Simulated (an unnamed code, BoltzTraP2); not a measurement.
**Band extrema and thermoelectric coefficients of CsKF2 (invented, CuAu-ordered zincblende type)**

Aim: where do the bands of CsKF2 (invented, CuAu-ordered zincblende type) have their extrema, how heavy are electrons and holes, and what Seebeck coefficient follows?

Method: DFT PBE, scalar-relativistic, plane waves, PAW, in the unnamed code.

### 1. Starting point

Symmetry: P-4m2, No. 115, tetragonal system. The conventional cell has a = 4.499 Å, b = 4.499 Å, c = 6.362 Å, α = 90.00°, β = 90.00°, γ = 90.00°. Nearest to K lie 4 F at 2.76 Å. Nearest to Cs lie 4 F at 2.76 Å. Nearest to F lie 2 Cs at 2.76 Å and 2 K at 2.76 Å. Farther neighbours and most contacts between anions are not listed.

Structure file:

```cif
data_structure
_symmetry_space_group_name_H-M 'P-4m2'
_symmetry_Int_Tables_number 115
_cell_length_a 4.4989
_cell_length_b 4.4989
_cell_length_c 6.3624
_cell_angle_alpha 90.000
_cell_angle_beta 90.000
_cell_angle_gamma 90.000
_cell_volume 128.78
loop_
_atom_site_label
_atom_site_type_symbol
_atom_site_symmetry_multiplicity
_atom_site_Wyckoff_symbol
_atom_site_fract_x
_atom_site_fract_y
_atom_site_fract_z
_atom_site_occupancy
K1 K 1 a 0.00000 0.00000 0.00000 1
Cs1 Cs 1 c 0.50000 0.50000 0.50000 1
F1 F 2 g 0.00000 0.50000 0.25000 1
```

### 2. A first look on a coarse mesh

A cheap first run: it tells metal from semiconductor and sets the mesh and the occupations of what follows.

The input, input.yaml:

```yaml
crystal:
  lattice:
    - [4.4989, 0.0, 0.0]
    - [0.0, 4.4989, 0.0]
    - [0.0, 0.0, 6.3624]
  atoms:
    - { symbol: K, position: [0.0, 0.0, 0.0] }
    - { symbol: Cs, position: [0.5, 0.5, 0.5] }
    - { symbol: F, position: [0.0, 0.5, 0.25] }
    - { symbol: F, position: [0.5, 0.0, 0.75] }
kpoints:
  mp_grid: { grid: [4, 4, 4] }
hamiltonian:
  xc: pbe
scf:
  occupations: { method: gaussian, width: 0.1 }
output:
  forces: true
  stress: true
  eigenvalues: true
```

The run is started by

```console
$ dft run input.yaml --threads 2 --pin off --max-ram 5120MiB --backend cpu --events-out ev --progress --plain --runs-dir out
```

Numbers of over 12 decimals in the logs are rounded to 6 here.

What it wrote:

```text
Engine: dft, aarch64-unknown-linux-gnu
Pseudopotentials: kind: paw
Pseudopotential: K, paw, valence charge 9, recommended cutoff 420 eV (normal), K.paw
Pseudopotential: Cs, paw, valence charge 9, recommended cutoff 420 eV (normal), Cs.paw
Pseudopotential: F, paw, valence charge 7, recommended cutoff 420 eV (normal), F.paw
Functional definition: PBE
  parameter kappa = 0.804
  parameter beta = 0.066725
  exchange = pbe_x(kappa = kappa, mu = beta*pi^2/3)
  correlation = pbe_c(beta = beta)
Crystal: 4 atoms, lattice volume = 128.776 Å³
Basis set: ecut = 420 eV, 2509 PW (Γ), exchange–correlation on 64×64×90 points (8 copies of the dense FFT grid, shifted against one another)
Bands: 20, of which v1, the nominal top of the filled ones, is band 16 counted from 1 (15 counted from 0)
Symmetry: 8 space group operations
Space group: P-4m2 (ITA 115), of the structure as read, at distance tolerance 5.0e-5 Å
k-points: 18 of 64 (time reversal used)
Non-local potential: K, projectors of the file, l = 0: 3, l = 1: 2, l = 2: 2
Non-local potential: Cs, projectors of the file, l = 0: 3, l = 1: 2, l = 2: 2, l = 3: 2
Non-local potential: F, projectors of the file, l = 0: 2, l = 1: 2, l = 2: 1
PAW form: soft (Blöchl's): semilocal exchange-correlation on the pseudo side does not see the compensation charge
PAW one-centre angular grid: K, 110 points (default); XC on 64 Gauss nodes
PAW one-centre angular grid: Cs, 194 points (default); XC on 64 Gauss nodes
PAW one-centre angular grid: F, 110 points (default); XC on 64 Gauss nodes
Initial density: superposition of atomic densities (neutral atoms: chi_scale 0, normalization atom), corrected by the library's trained network
Initial wavefunctions: pseudopotential atomic-orbital guess
Functional: x = pbe(κ = 0.804, μ = 0.219515), c = pbe(β = 0.066725)
SCF iter   1: F=—  HF=-8830.007277 eV  |F-HF|=—  |Δ(HF+E_count)|=         —  Δρ=1.35e-3  dr2=2.97e-3  ethr=1.77e-3  ⟨swp⟩=6.5  Hψ=1932  notcnv=0
preconditioner: auto → Resta (q_TF=auto, 2.163 Å⁻¹)  ε∞=2.6  [insulator: Δε(μ)=4.363 eV  Ē_g=14.283 eV  σ=0.100 eV  W_gap=1.00  n_scr=20 (ndim 8)  ℏωp=17.9 eV  f_vac=0.306  D(μ)=0.00/eV (n_scr^D=0)  ε∞_Penn≈2.6]
SCF iter   2: F=—  HF=-8830.004828 eV  |F-HF|=—  |Δ(HF+E_count)|=   2.45e-3  Δρ=8.07e-4  dr2=7.25e-4  ethr=9.29e-6  ⟨swp⟩=2.0  Hψ=777  notcnv=0
SCF iter   3: F=—  HF=-8830.004690 eV  |F-HF|=—  |Δ(HF+E_count)|=   1.39e-4  Δρ=2.71e-4  dr2=2.44e-4  ethr=2.26e-6  ⟨swp⟩=2.0  Hψ=466  notcnv=0
SCF iter   4: F=—  HF=-8830.004638 eV  |F-HF|=—  |Δ(HF+E_count)|=   5.19e-5  Δρ=1.01e-4  dr2=1.10e-5  ethr=7.62e-7  ⟨swp⟩=2.0  Hψ=491  notcnv=0
SCF iter   5: F=—  HF=-8830.004595 eV  |F-HF|=—  |Δ(HF+E_count)|=   4.27e-5  Δρ=2.75e-5  dr2=1.25e-6  ethr=3.43e-8  ⟨swp⟩=2.1  Hψ=566  notcnv=0
SCF iter   6: F=-8830.004596 eV  HF=-8830.004596 eV  |F-HF|=3.78e-8  |Δ(HF+E_count)|=   4.82e-7  Δρ=5.60e-6  dr2=6.52e-8  ethr=3.13e-10  ⟨swp⟩=4.4  Hψ=1887  notcnv=0
SCF 1 converged in 6 iterations: F = -8830.004596 eV  dr2 = 6.52e-8
  greatest PAW one-centre occupation: 0.987 electrons in one spin orbital (limit 2), on the K atom at site 0 (counted from 0), in its partial waves of l = 0
SCF converged after 6 iterations
Free energy (F): -8830.004596 eV
Harris-Foulkes:  -8830.004596 eV  (|F-HF|=3.78e-8)
Internal energy: -8830.004596 eV  (E = F + TS)
E sigma→0 (E₀):  -8830.004596 eV
Fermi energy:    2.460972 eV
--- Per-component energies (eV) ---
  E_band       = -260.904585
  E_kinetic    = 811.069755
  E_local      = -2482.952893  (includes V_loc(G=0)·N_el)
  E_nonlocal   = 189.260348
  E_hartree    = 950.833185
  E_xc         = -471.695290
  E_vxc        = -499.183551  (∫ρ·V_xc dr)
  E_paw        = -6248.873599  (= ΣΔE_a)
  E_vpaw       = -180.776030  (= ΣTr[D̂ρ^β])
  E_aug_tail   = 0.004097  (compensation charges beyond the density's cutoff)
  E_ewald      = -1577.650199
  E_smearing   = -0.000000  (= −TS)
  E_closure    = -0.000000  (closes the sum)
  Σ components = -8830.004596   (vs F -8830.004596, Δ=0.00e0)
--- Forces (eV/Å), atoms counted from 1 ---
  atom   1  K      0.00000000     0.00000000     0.00000000
  atom   2  Cs     0.00000000     0.00000000     0.00000000
  atom   3  F     -0.00000000     0.00000000    -0.59357750
  atom   4  F      0.00000000     0.00000000     0.59357750
  max |Σ_I F_I| component: 1.11e-16 eV/Å
--- Stress (GPa, compression-positive) ---
       -0.007424       0.000000       0.000000
        0.000000      -0.007424       0.000000
        0.000000       0.000000      -0.022694
  P = ⅓ Tr σ = -0.0125 GPa (-0.125 kbar)
--- Band table (eV; the first three rows and the last of 18) ---
  k-point 0: bands = [... 12 lower, -0.3879, -0.3744, 0.0244, 0.0244, 4.6689, 7.0742, 7.3498, 10.2627]
  k-point 1: bands = [... 12 lower, -0.3731, -0.3731, 0.0075, 0.0075, 5.0510, 6.8660, 7.5514, 9.3457]
  k-point 2: bands = [... 12 lower, -0.3569, -0.3569, -0.0111, -0.0111, 5.9716, 6.0232, 8.2257, 8.2705]
  k-point 17: bands = [... 12 lower, -0.3079, -0.0164, -0.0164, 0.1859, 7.0742, 7.3084, 7.3084, 7.8946]
```

It took 2.1 s on 2 threads of Arm Neoverse V2, shared host; peak memory 0.33 GiB.

Reading the cycles: dr2 is the Hartree energy of the density residual (eV), the measure of convergence; HF is the Harris–Foulkes estimate of the energy, which meets the free energy F at convergence.

A gap read on the k-mesh alone can miss the band edges.

Numbers from this step:

```yaml
free_energy: -8830.0046 eV
pressure: -0.01251 GPa
energy_per_atom: -2207.5011 eV
volume_per_atom: 32.19 Å³
vbm_k: -0.5, -0.5, 0
cbm_k: 0, 0, 0
gap_on_the_ground_state_mesh: 4.416 eV
direct_gap_on_the_ground_state_mesh: 4.644 eV
```

Force by atom:

```csv
atom,x (eV/Å),y (eV/Å),z (eV/Å),size
K1,0.000,0.000,0.000,0.000
Cs2,0.000,0.000,0.000,0.000
F3,0.000,0.000,-0.594,0.594
F4,0.000,0.000,0.594,0.594
```

The cell starts near rest (0.0 GPa), and the mesh shows a gap of 4.42 eV.

### 3. Relaxation

Gaps and masses hang on the geometry, which is therefore relaxed at this level first.

input.yaml, the sections that differ from step 2:

```yaml
kpoints:
  mp_grid: { grid: [6, 6, 4] }
scf:
  occupations: { method: gaussian, width: 0.02 }
output:
  forces: true
  stress: true
  eigenvalues: true
  write_density: true
  write_potential: true
  elf: true
  volumetric_format: npy
relax:
  adjacent_minimum: "off"
  f_tol: 0.005
  max_steps: 80
  cell: { stress_tol: 0.05 }
# crystal, hamiltonian: as in step 2
```

What it wrote:

```text
[...]
Crystal: 4 atoms, lattice volume = 128.776 Å³
Basis set: ecut = 420 eV, 2509 PW (Γ), exchange–correlation on 64×64×90 points (8 copies of the dense FFT grid, shifted against one another)
Bands: 20, of which v1, the nominal top of the filled ones, is band 16 counted from 1 (15 counted from 0)
Symmetry: 8 space group operations
[...]
k-points: 30 of 144 (time reversal used)
[...]
SCF iter   1: F=—  HF=-8830.007241 eV  |F-HF|=—  |Δ(HF+E_count)|=         —  Δρ=1.35e-3  dr2=3.02e-3  ethr=1.77e-3  ⟨swp⟩=7.9  Hψ=3478  notcnv=0
[...]
SCF iter   6: F=-8830.004856 eV  HF=-8830.004856 eV  |F-HF|=3.63e-8  |Δ(HF+E_count)|=   4.04e-7  Δρ=5.67e-6  dr2=5.88e-8  ethr=3.13e-10  ⟨swp⟩=6.6  Hψ=4251  notcnv=0
SCF 1 converged in 6 iterations: F = -8830.004856 eV  dr2 = 5.88e-8
[...]
relax step   1: F+E_penalty+E_count = -8830.00485603 eV  Δ(F+E_penalty+E_count) = +0.000e0 eV  max|allowed force component| = 5.935e-1 eV/Å  Δτ_max = 0.0000 Å  P = -0.012 GPa  Ω = 128.776 Å³  (6 SCF iters, dr2 threshold 1.00e-7 eV, accepted)
Crystal: 4 atoms, lattice volume = 128.734 Å³
Basis set: ecut = 420 eV, 2501 PW (Γ), exchange–correlation on 64×64×90 points (8 copies of the dense FFT grid, shifted against one another)
[...]
iter 1 solved again at ethr=1.20e-3 eV; its pass at ethr=3.10e-3 eV (dr2=3.83e-1 eV) is discarded
[...]
SCF iter   7: F=-8830.121097 eV  HF=-8830.121097 eV  |F-HF|=2.68e-8  |Δ(HF+E_count)|=   1.90e-7  Δρ=3.76e-6  dr2=1.84e-8  ethr=1.25e-9  ⟨swp⟩=10.1  Hψ=4722  notcnv=0
SCF 2 converged in 7 iterations: F = -8830.121097 eV  dr2 = 1.84e-8
relax step   2: F+E_penalty+E_count = -8830.12109727 eV  Δ(F+E_penalty+E_count) = -1.162e-1 eV  max|allowed force component| = 8.144e-3 eV/Å  Δτ_max = 0.1950 Å  P = -0.527 GPa  Ω = 128.734 Å³  energy of the carried Pulay correction = +4.818e-5 eV  (7 SCF iters, dr2 threshold 4.00e-7 eV, accepted)
Crystal: 4 atoms, lattice volume = 126.257 Å³
Basis set: ecut = 420 eV, 2477 PW (Γ), exchange–correlation on 64×64×90 points (8 copies of the dense FFT grid, shifted against one another)
[...]
SCF iter   5: F=-8830.129557 eV  HF=-8830.129557 eV  |F-HF|=3.14e-7  |Δ(HF+E_count)|=   2.71e-6  Δρ=1.27e-5  dr2=2.90e-7  ethr=1.25e-9  ⟨swp⟩=8.4  Hψ=4875  notcnv=0
SCF 3 converged in 5 iterations: F = -8830.129557 eV  dr2 = 2.90e-7
relax step   3: F+E_penalty+E_count = -8830.12955723 eV  Δ(F+E_penalty+E_count) = -8.460e-3 eV  max|allowed force component| = 1.094e-2 eV/Å  Δτ_max = 0.0097 Å  P = -0.193 GPa  Ω = 126.257 Å³  energy of the carried Pulay correction = +2.932e-3 eV  (5 SCF iters, dr2 threshold 4.00e-7 eV, accepted)
[...]
relax step   4: F+E_penalty+E_count = -8830.13191592 eV  Δ(F+E_penalty+E_count) = -2.359e-3 eV  max|allowed force component| = 7.680e-4 eV/Å  Δτ_max = 0.0016 Å  P = +0.005 GPa  Ω = 124.938 Å³  energy of the carried Pulay correction = +4.493e-3 eV  (6 SCF iters, dr2 threshold 9.47e-8 eV, accepted)
[...]
relax step   5: F+E_penalty+E_count = -8830.12825451 eV  Δ(F+E_penalty+E_count) = +3.661e-3 eV  max|allowed force component| = 8.042e-4 eV/Å  Δτ_max = 0.0000 Å  P = -0.061 GPa  Ω = 124.938 Å³  stress off target by 6.33e-2 GPa  SCF on the basis re-selected at this cell (its energy is not comparable with the rows above)  (5 SCF iters)
[...]
relax step   6: F+E_penalty+E_count = -8830.12878210 eV  Δ(F+E_penalty+E_count) = -5.276e-4 eV  max|allowed force component| = 2.476e-4 eV/Å  Δτ_max = 0.0000 Å  P = -0.001 GPa  Ω = 124.558 Å³  energy of the carried Pulay correction = +4.517e-4 eV  (5 SCF iters, dr2 threshold 1.00e-8 eV, accepted)
[...]
SCF iter   5: F=-8830.128310 eV  HF=-8830.128310 eV  |F-HF|=2.91e-11  |Δ(HF+E_count)|=  3.02e-10  Δρ=1.10e-7  dr2=1.55e-11  ethr=1.00e-12  ⟨swp⟩=6.0  Hψ=2838  notcnv=0
SCF 7 converged in 5 iterations: F = -8830.128310 eV  dr2 = 1.55e-11
relax step   7: F+E_penalty+E_count = -8830.12830964 eV  Δ(F+E_penalty+E_count) = +4.725e-4 eV  max|allowed force component| = 2.343e-4 eV/Å  Δτ_max = 0.0000 Å  P = -0.009 GPa  Ω = 124.558 Å³  stress off target by 1.09e-2 GPa  SCF on the basis re-selected at this cell (its energy is not comparable with the rows above)  (5 SCF iters)
[...]
SCF converged after 5 iterations
Free energy (F): -8830.128310 eV
[...]
Internal energy: -8830.128310 eV  (E = F + TS)
E sigma→0 (E₀):  -8830.128310 eV
Fermi energy:    2.653072 eV
[...]
--- Forces (eV/Å), atoms counted from 1 ---
  atom   1  K     -0.00000000     0.00000000    -0.00000000
  atom   2  Cs    -0.00000000     0.00000000    -0.00000000
  atom   3  F      0.00000000     0.00000000    -0.00023426
  atom   4  F      0.00000000     0.00000000     0.00023426
  max |Σ_I F_I| component: 4.72e-17 eV/Å
--- Stress (GPa, compression-positive) ---
       -0.010931       0.000000      -0.000000
        0.000000      -0.010931       0.000000
       -0.000000       0.000000      -0.005997
  P = ⅓ Tr σ = -0.0093 GPa (-0.093 kbar)
--- Band table (eV; the first three rows and the last of 30) ---
  k-point 0: bands = [... 12 lower, -0.1610, -0.1176, 0.1387, 0.1387, 4.9253, 7.1960, 7.3448, 10.3635]
  k-point 1: bands = [... 12 lower, -0.1368, -0.1368, 0.1127, 0.1127, 5.2869, 7.0685, 7.5634, 9.4920]
  k-point 2: bands = [... 12 lower, -0.1062, -0.1062, 0.0797, 0.0797, 5.8926, 6.6419, 8.1583, 8.4471]
  k-point 29: bands = [... 12 lower, -0.0831, 0.1492, 0.1492, 0.2418, 6.7132, 7.5686, 7.5686, 8.7567]
--- Relaxed structure (5 steps of the walk, 5 accepted, 2 SCFs on fresh bases) ---
  F+E_penalty+E_count = -8830.12830964 eV   max|allowed force component| = 2.343e-4 eV/Å   (the final SCF, on the basis selected at the relaxed cell)
  cell:  # Å, volume = 124.5583 Å³
    - [4.447645, 0.0, 0]
    - [0.0, 4.447645, 0.0]
    - [0, 0.0, 6.296691]
  atoms:
    - { symbol: K, position: [0, 0.0, 0] }
    - { symbol: Cs, position: [0.500000, 0.500000, 0.5] }
    - { symbol: F, position: [0, 0.500000, 0.218078] }
    - { symbol: F, position: [0.500000, 0.0, 0.781922] }
```

Elapsed: 30 s, on 2 threads; peak memory 0.39 GiB; 59 s of CPU time.

Relaxation path:

```csv
step,energy less that of the first step (eV),largest force component (eV/Å),pressure (GPa),volume (Å³)
1,0.0000,0.5935,-0.01,128.78
2,-0.1162,0.0081,-0.53,128.73
3,-0.1247,0.0109,-0.19,126.26
4,-0.1271,0.0008,0.01,124.94
5*,-0.1234,0.0008,-0.06,124.94
6,-0.1239,0.0002,0.00,124.56
7*,-0.1235,0.0002,-0.01,124.56
```

Relaxation steps marked * repeat the geometry before them on a plane-wave basis chosen anew for their cell, so energy and pressure can jump there.

The run keeps the 8 symmetry operations that it works with, so distortions that break them were not tested.

```csv
"conventional cell, symmetrised",before,after,change
a (Å),4.499,4.448,-1.1 %
b (Å),4.499,4.448,-1.1 %
c (Å),6.362,6.297,-1.0 %
volume (Å³/atom),32.19,31.14,-3.3 %
```

The atoms that moved most (Å, as changes of fractional coordinates times the final cell):

```csv
atom,dx,dy,dz,length
F3,0.000,0.000,-0.201,0.201
F4,0.000,0.000,0.201,0.201
```

Final coordinates:

```xyz
4
Lattice="4.4476 0.0000 0.0000 0.0000 4.4476 0.0000 0.0000 0.0000 6.2967" Properties=species:S:1:pos:R:3 pbc="T T T"
K     0.0000    0.0000    0.0000
Cs    2.2238    2.2238    3.1483
F     0.0000    2.2238    1.3732
F     2.2238    0.0000    4.9235
```

Numbers from this step:

- free energy: -8830.1283 eV
- pressure: -0.009286 GPa
- energy per atom: -2207.5321 eV
- volume per atom: 31.14 Å³
- gap on the ground-state mesh: 4.545 eV
- direct gap on the ground-state mesh: 4.787 eV

Valence density in the ac plane at fractional y = 0.000, with atoms of K and F within 0.2 Å of it. It is the smooth field of the valence electrons, not physical close to the nuclei.

Ten steps, logarithmic in the rise over the least value, from '0' (0 e/Å³) to '9' (12 e/Å³), each cell a mean:
```
77521111111467
65421244321256
43212577642123
11013699852111
00013689852000
00002467531000
00001233210000
00000011100000
00000000000000
00000000000000
00000000000000
00000000000000
00000000000000
00000000000000
00000000000000
22100000000012
55310000000245
76520000001367
77631000001467
```
Columns run along a (4.4 Å), rows up along c (6.3 Å). Atoms in or near the plane, at fractional coordinates: K at (0.00, 0.00), F at (0.50, 0.78).

ELF in the ac plane at fractional y = 0.000, with atoms of K and F within 0.2 Å of it. It is the smooth field of the valence electrons, not physical close to the nuclei.

Values, 19 rows by 14 columns, each cell a mean:
```
0.73 0.83 0.84 0.44 0.07 0.16 0.43 0.49 0.33 0.08 0.13 0.68 0.85 0.79
0.86 0.85 0.68 0.17 0.13 0.49 0.71 0.74 0.66 0.33 0.08 0.38 0.78 0.86
0.79 0.66 0.29 0.07 0.36 0.75 0.79 0.78 0.80 0.63 0.21 0.10 0.45 0.74
0.34 0.18 0.04 0.17 0.60 0.80 0.66 0.54 0.75 0.76 0.45 0.06 0.08 0.25
0.04 0.02 0.04 0.29 0.63 0.80 0.71 0.63 0.77 0.76 0.53 0.14 0.03 0.03
0.00 0.01 0.07 0.30 0.55 0.74 0.79 0.79 0.79 0.67 0.46 0.18 0.04 0.01
0.00 0.01 0.05 0.18 0.33 0.51 0.63 0.65 0.59 0.44 0.27 0.12 0.03 0.00
0.00 0.00 0.02 0.06 0.11 0.18 0.25 0.27 0.23 0.15 0.09 0.04 0.01 0.00
0.00 0.00 0.00 0.01 0.02 0.03 0.05 0.05 0.04 0.03 0.02 0.01 0.00 0.00
0.00 0.00 0.00 0.00 0.01 0.01 0.01 0.01 0.01 0.01 0.00 0.00 0.00 0.00
0.00 0.00 0.00 0.00 0.00 0.00 0.00 0.00 0.00 0.00 0.00 0.00 0.00 0.00
0.00 0.00 0.00 0.00 0.00 0.00 0.00 0.00 0.00 0.00 0.00 0.00 0.00 0.00
0.00 0.00 0.00 0.00 0.00 0.00 0.00 0.00 0.00 0.00 0.00 0.00 0.00 0.00
0.02 0.01 0.01 0.00 0.00 0.00 0.00 0.00 0.00 0.00 0.00 0.00 0.01 0.01
0.19 0.15 0.08 0.02 0.00 0.00 0.00 0.00 0.00 0.00 0.01 0.04 0.11 0.17
0.65 0.58 0.41 0.16 0.03 0.00 0.00 0.00 0.00 0.01 0.06 0.26 0.49 0.62
0.86 0.85 0.77 0.47 0.13 0.01 0.00 0.01 0.00 0.03 0.23 0.63 0.81 0.86
0.81 0.86 0.86 0.63 0.18 0.01 0.03 0.04 0.02 0.04 0.33 0.78 0.87 0.84
0.60 0.79 0.87 0.63 0.14 0.03 0.12 0.17 0.07 0.04 0.29 0.80 0.86 0.73
```
Columns run along a (4.4 Å), rows up along c (6.3 Å). Atoms in or near the plane, at fractional coordinates: K at (0.00, 0.00), F at (0.50, 0.78).

Electrostatic potential energy in the ac plane at fractional y = 0.000, with atoms of K and F within 0.2 Å of it. With pseudopotentials it is smooth inside the atoms' cores, unlike the true potential.

Ten even steps from '_' (-41 eV) to '@' (8 eV), each cell a mean:
```
____==%%@@@@@@@@@@@@@@**::__
::--**%%@@@@@@%%@@@@@@%%++::
**##%%@@@@%%--::++@@@@@@%%##
%%@@@@@@@@==____..##@@@@@@%%
@@@@@@@@@@++..__::%%@@@@@@@@
@@@@@@@@@@%%++==**@@@@@@@@@@
@@@@@@@@@@@@@@@@@@@@@@@@@@@@
@@@@@@@@@@@@@@@@@@@@@@@@@@@@
@@@@@@@@@@@@@@@@@@@@@@@@@@@@
@@@@@@@@@@@@@@@@@@@@@@@@@@@@
@@@@@@@@@@@@@@@@@@@@@@@@@@@@
@@@@@@@@@@@@@@@@@@@@@@@@@@@@
@@@@@@@@@@@@@@@@@@@@@@@@@@@@
@@@@@@@@@@@@@@@@@@@@@@@@@@@@
@@@@@@@@@@@@@@@@@@@@@@@@@@@@
%%%%%%@@@@@@@@@@@@@@@@@@%%%%
--++##%%@@@@@@@@@@@@@@%%**==
__..++%%@@@@@@@@@@@@%%##--__
____--##@@@@@@@@@@@@%%**..__
```
Columns run along a (4.4 Å; values clipped at the 3rd and 97th percentile), rows up along c (6.3 Å). Atoms in or near the plane, at fractional coordinates: K at (0.00, 0.00), F at (0.50, 0.78).

### 4. Tight relaxation

The runs that follow take small differences, which need a base closer to rest than an ordinary relaxation gives.

The input, input.yaml:

```yaml
crystal:
  lattice:
    - [4.4476447792, 0.0, 0.0]
    - [0.0, 4.4476447792, 0.0]
    - [0.0, 0.0, 6.2966908614]
  atoms:
    - { symbol: K, position: [0.0, 0.0, 0.0] }
    - { symbol: Cs, position: [0.5, 0.5, 0.5] }
    - { symbol: F, position: [0.0, 0.5, 0.2180778821] }
    - { symbol: F, position: [0.5, 0.0, 0.7819221179] }
kpoints:
  mp_grid: { grid: [6, 6, 4] }
hamiltonian:
  xc: pbe
scf:
  occupations: { method: fixed }
output:
  forces: true
  stress: true
  eigenvalues: true
relax:
  adjacent_minimum: "off"
  f_tol: 0.001
  max_steps: 60
  cell: { stress_tol: 0.01 }
```

What it wrote:

```text
[...]
Crystal: 4 atoms, lattice volume = 124.558 Å³
Basis set: ecut = 420 eV, 2477 PW (Γ), exchange–correlation on 60×60×90 points (8 copies of the dense FFT grid, shifted against one another)
Bands: 20, of which v1, the nominal top of the filled ones, is band 16 counted from 1 (15 counted from 0)
Symmetry: 8 space group operations
[...]
k-points: 30 of 144 (time reversal used)
[...]
--- Relaxed structure (2 steps of the walk, 2 accepted, 1 SCFs on fresh bases) ---
[...]
cell:  # Å, volume = 124.4948 Å³
    - [4.446686, 0.0, 0]
    - [0.0, 4.446686, 0.0]
    - [0, 0.0, 6.296197]
  atoms:
    - { symbol: K, position: [0, 0.0, 0] }
    - { symbol: Cs, position: [0.5, 0.5, 0.5] }
    - { symbol: F, position: [0, 0.5, 0.218079] }
    - { symbol: F, position: [0.5, 0.0, 0.781921] }
[key lines of the parts left out:]
SCF converged after 6 iterations
Free energy (F): -8830.128255 eV
Fermi energy:    0.383862 eV
P = ⅓ Tr σ = -0.0006 GPa (-0.006 kbar)
```

Elapsed: 12 s, on 2 threads; peak memory 0.37 GiB.

Little changed from the start: no atom moved by 0.005 Å and no cell edge by 0.1 %.

This step gave:

| Quantity | Value |
| --- | --- |
| pressure | -6.16e-4 GPa |
| volume per atom | 31.12 Å³ |
| direct gap on the ground-state mesh | 4.788 eV |

(Continued in part 2 of 3.)

[Launcher and loader lines and one remark on files are left out of these logs.]

[Logs are printed without paths, hosts, clocks, repeated set-up lines and the standing remarks that a program may print on its own settings, such as how far it seeks lower states.]

[Hosts, paths, dates, database ids (printed as entryN), source tags and the programs' standing remarks are cut or masked in the printed files.]
